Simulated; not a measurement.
## Ionisation potential and electron affinity of SnS2 (1T monolayer)

Wanted: ionisation potential and electron affinity of SnS2 (1T monolayer) from density functionals and G0W0.

Program: an electronic-structure code. Level of theory: density functionals and G0W0, plane waves, PAW, Coulomb interaction cut off across the vacuum. Results are calculated unless marked as measured.

This is a report of a sequence of runs, with most program output left out.

**1. Starting point**

The cell holds 3 atoms: 1 Sn and 2 S. Its edges and angles: a = 3.620 Å, b = 3.620 Å, c = 29.100 Å, α = 90.0°, β = 90.0°, γ = 120.0°. Vacuum lies along c.

Structure file:

```cif
data_structure
_symmetry_space_group_name_H-M 'P 1'
_symmetry_Int_Tables_number 1
_cell_length_a 3.6201
_cell_length_b 3.6201
_cell_length_c 29.1000
_cell_angle_alpha 90.000
_cell_angle_beta 90.000
_cell_angle_gamma 120.000
_cell_volume 330.27
loop_
_atom_site_label
_atom_site_type_symbol
_atom_site_fract_x
_atom_site_fract_y
_atom_site_fract_z
_atom_site_occupancy
Sn1 Sn 0.00000 0.00000 0.50000 1
S2 S 0.33333 0.66667 0.55085 1
S3 S 0.66667 0.33333 0.44915 1
```

The structure was relaxed with PBEsol-D3(BJ). The runs that relaxed it are not among those shown. The Coulomb interaction is cut off across the vacuum.

**2. PBEsol, 6×6×1 mesh**

Levels along a band path, at the cheap level, show where the edges lie and whether the meshes to come will hold them.

This step: DFT, PBEsol, plane waves, PAW; PAW set soft_1.

The input, input.yaml:

```yaml
crystal:
  lattice:
    - [3.6201375168, 0.0, 0.0]
    - [-1.8100687584, 3.1351310548, 0.0]
    - [0.0, 0.0, 29.1]
  atoms:
    - { symbol: Sn, position: [0.0, 0.0, 0.5] }
    - { symbol: S, position: [0.3333333333, 0.6666666667, 0.5508457776] }
    - { symbol: S, position: [0.6666666667, 0.3333333333, 0.4491542224] }
  periodic: [true, true, false]
kpoints:
  mp_grid: { grid: [6, 6, 1] }
  band_path:
    path:
      - [0, 0, 0]
      - [0.5, 0, 0]
      - [0.3333333333333, 0.3333333333333, 0]
      - [0, 0, 0]
    npoints: 10
hamiltonian:
  xc: pbesol
  pseudopotentials: { kind: paw, paw: { folder: soft_1 }, xc_functional: pbe }
scf:
  occupations: { method: fermi_dirac, width: 0.02 }
  n_extra_bands: 5
output:
  eigenvalues: true
  write_density: true
  write_potential: true
  elf: true
  volumetric_format: npy
```

The run is started by

```console
$ dft run input.yaml --threads 8 --pin off --max-ram 17510MiB --backend cpu --events-out ev --progress --plain --runs-dir out
```

Wall time 1.2 s (8 threads of AMD EPYC 7B13 (Zen 3), shared host); peak memory 0.62 GiB; 7.2 s of CPU time.

This step gave:

* filled bands: 13
* gap: 1.520 eV
* valence top at: k = (0.150, 0.000, 0.000)
* conduction bottom at: M
* least direct gap: 1.812 eV
* cell height: 29.10 Å
* thickness between outer atoms: 2.959 Å
* ionisation potential (top face): 6.700 eV
* electron affinity (top face): 5.180 eV

The gap is indirect, with the least direct gap 0.29 eV higher.

Table of planar mean of the electrostatic potential energy by height above the sheet's middle:

```
height above the sheet's middle (Å)  planar mean of the electrostatic potential energy (eV)
                               -5.0                                                 -6.9e-4
                               -4.5                                                -0.00313
                               -4.0                                                 -0.0150
                               -3.5                                                 -0.0701
                               -3.0                                                  -0.347
                               -2.5                                                   -1.68
                               -2.0                                                   -7.37
                               -1.5                                                   -11.7
                               -1.0                                                   -11.9
                               -0.5                                                   -12.7
                                0.0                                                   -11.7
                                0.5                                                   -12.7
                                1.0                                                   -11.9
                                1.5                                                   -11.7
                                2.0                                                   -7.37
                                2.5                                                   -1.68
                                3.0                                                  -0.347
                                3.5                                                 -0.0701
                                4.0                                                 -0.0150
                                4.5                                                -0.00313
                                5.0                                                 -6.9e-4
```

**3. HSE06, 6×6×1 mesh**

HSE06 mixes in a quarter of exact exchange at short range. Exchange couples all pairs of k points, which makes a full band path dear, so levels are read on the mesh and at chosen points.

This step: DFT, HSE06, plane waves, PAW; PAW set soft_1.

The input, input.yaml:

```yaml
crystal:
  lattice:
    - [3.6201375168, 0.0, 0.0]
    - [-1.8100687584, 3.1351310548, 0.0]
    - [0.0, 0.0, 29.1]
  atoms:
    - { symbol: Sn, position: [0.0, 0.0, 0.5] }
    - { symbol: S, position: [0.3333333333, 0.6666666667, 0.5508457776] }
    - { symbol: S, position: [0.6666666667, 0.3333333333, 0.4491542224] }
  periodic: [true, true, false]
kpoints:
  mp_grid: { grid: [6, 6, 1] }
  band_path:
    path:
      - [0.0, 0.0, 0.0]
      - [0.5, 0.0, 0.0]
      - [0.3333333333, 0.3333333333, 0.0]
      - [0.15, 0.0, 0.0]
    npoints: 1
hamiltonian:
  xc: hse06
  pseudopotentials: { kind: paw, paw: { folder: soft_1 } }
scf:
  occupations: { method: fixed }
  n_extra_bands: 5
output:
  eigenvalues: true
```

Run time: 26 s. Hardware: 8 threads; peak memory 4 GiB.

This step gave:

```
gap                             : 2.436 eV
valence top at                  : k = (0.150, 0.000, 0.000)
conduction bottom at            : M
least direct gap                : 2.755 eV
cell height                     : 29.10 Å
thickness between outer atoms   : 2.959 Å
ionisation potential (top face) : 7.324 eV
electron affinity (top face)    : 4.888 eV
exact-exchange fraction         : 0.25
```

The gap stands +0.92 eV against PBEsol.

**4. G0W0@PBEsol, 209 bands, 6×6×1 mesh**

Now the one-shot GW correction: screening in the RPA, then the self-energy of the levels asked for. This step takes PAW set soft_1 files.

This step: G0W0 on PBEsol, plane waves, PAW; PAW set soft_1.

The input, input.yaml:

```yaml
crystal:
  lattice:
    - [3.6201375168, 0.0, 0.0]
    - [-1.8100687584, 3.1351310548, 0.0]
    - [0.0, 0.0, 29.1]
  atoms:
    - { symbol: Sn, position: [0.0, 0.0, 0.5] }
    - { symbol: S, position: [0.3333333333, 0.6666666667, 0.5508457776] }
    - { symbol: S, position: [0.6666666667, 0.3333333333, 0.4491542224] }
  periodic: [true, true, false]
kpoints:
  mp_grid: { grid: [6, 6, 1] }
hamiltonian:
  xc: pbesol
  pseudopotentials: { kind: paw, paw: { folder: soft_1 }, xc_functional: pbe }
scf:
  occupations: { method: fixed }
gw:
  n_empty_bands: 196
  ecut_chi: 41
  qp_bands: [v2, c2]
  qp_kpoints: band_edges
  screening: { model: contour_deformation }
```

Wall time 14 s (8 threads); peak memory 1.8 GiB.

This step gave:

| Property | Result |
| --- | --- |
| bands summed | 209 |
| plane waves in the screening matrix | 181 |
| G0W0 gap on the mesh | 2.880 eV |
| k of the valence top | 0, 0.1667, 0 |
| k of the conduction bottom | 0, -0.5, 0 |
| starting gap on the mesh | 1.526 eV |
| least direct G0W0 gap on the computed points | 3.217 eV |

The gap on the mesh goes from 1.53 eV to 2.88 eV, a correction of +1.35 eV. Between the two edge states, bare exchange in place of the xc potential would open the gap by 6.11 eV, and correlation takes back 4.76 eV.

**5. G0W0@PBEsol, 500 bands, 6×6×1 mesh**

Another rung: the empty bands reach about as high as the screening cutoff, so the two stay in balance.

Edit input.yaml of step 4 so:

```diff
@@ -17,5 +17,6 @@
   occupations: { method: fixed }
+  convergence: { dr2_threshold: 1.0e-10 }
 gw:
-  n_empty_bands: 196
-  ecut_chi: 41
+  n_empty_bands: 487
+  ecut_chi: 75.0
   qp_bands: [v2, c2]
```

Run time: 62 s. Hardware: 8 threads; peak memory 4.6 GiB.

Numbers from this step:

```yaml
bands_summed: 500
plane_waves_in_the_screening_matrix: 515
g0w0_gap_on_the_mesh: 2.887 eV
k_of_the_valence_top: 0, 0.1667, 0
k_of_the_conduction_bottom: 0, -0.5, 0
starting_gap_on_the_mesh: 1.526 eV
least_direct_g0w0_gap_on_the_computed_points: 3.205 eV
```

Against the run with 6×6×1 mesh, 196 empty bands, screening to 41 eV, PAW set soft_1 files, the gap moves by +0.007 eV.

**6. Edges on one scale**

Energies in eV below the vacuum level of the top face. Times are wall times on 8 threads of AMD EPYC 7B13 (Zen 3), shared host, good to a factor of about two.

```
                 level   mesh  ionisation potential  electron affinity  difference   time
                PBEsol  6×6×1                  6.70               5.18        1.52  1.2 s
                 HSE06  6×6×1                  7.32               4.89        2.44   26 s
G0W0@PBEsol, 209 bands  6×6×1                  6.98               4.10        2.88   14 s
G0W0@PBEsol, 500 bands  6×6×1                  7.27               4.39        2.89   62 s
```

**7. Results**

```
PBEsol                                           : IP 6.70 eV, EA 5.18 eV
HSE06                                            : IP 7.32 eV, EA 4.89 eV
G0W0@PBEsol, 500 bands (short of the band limit) : IP 7.27 eV, EA 4.39 eV
estimated G0W0 limit                             : IP 7.48 eV, EA 4.59 eV
known limits                                     : not at the basis limit; coarse mesh for a sheet; no spin-orbit coupling
```

**Reading.** From 209 to 500 bands the ionisation potential grows by +0.29 eV while the gap changes by +0.01 eV. A line in one over the bands estimates limits of 7.48 eV and 4.59 eV. Against PBEsol, G0W0 at that limit moves the valence edge by −0.78 eV and the conduction edge by +0.59 eV. Absolute G0W0 levels, the valence edge above all, usually converge more slowly with bands than the gap, and all values hold for this one mesh. The mesh in the plane is coarse for a sheet; gap and any exciton binding can still move on denser ones. The many-body steps are scalar-relativistic: spin-orbit coupling is not in them.

[Paths, hosts, dates, memory and timing lines, banners, echoed tables and standing remarks are left out of the program output.]

[Logs are printed without paths, hosts, clocks, repeated set-up lines and the standing remarks that a program may print on its own settings, such as how far it seeks lower states.]

[Runs of the session that timed out or met a known fault of the program may be left out.]

[Cells called generated may have been cut or substituted from an entry of the Crystallography Open Database or the Materials Project.]

[Hosts, paths, dates, database ids (printed as entryN), source tags and the programs' standing remarks are cut or masked in the printed files.]
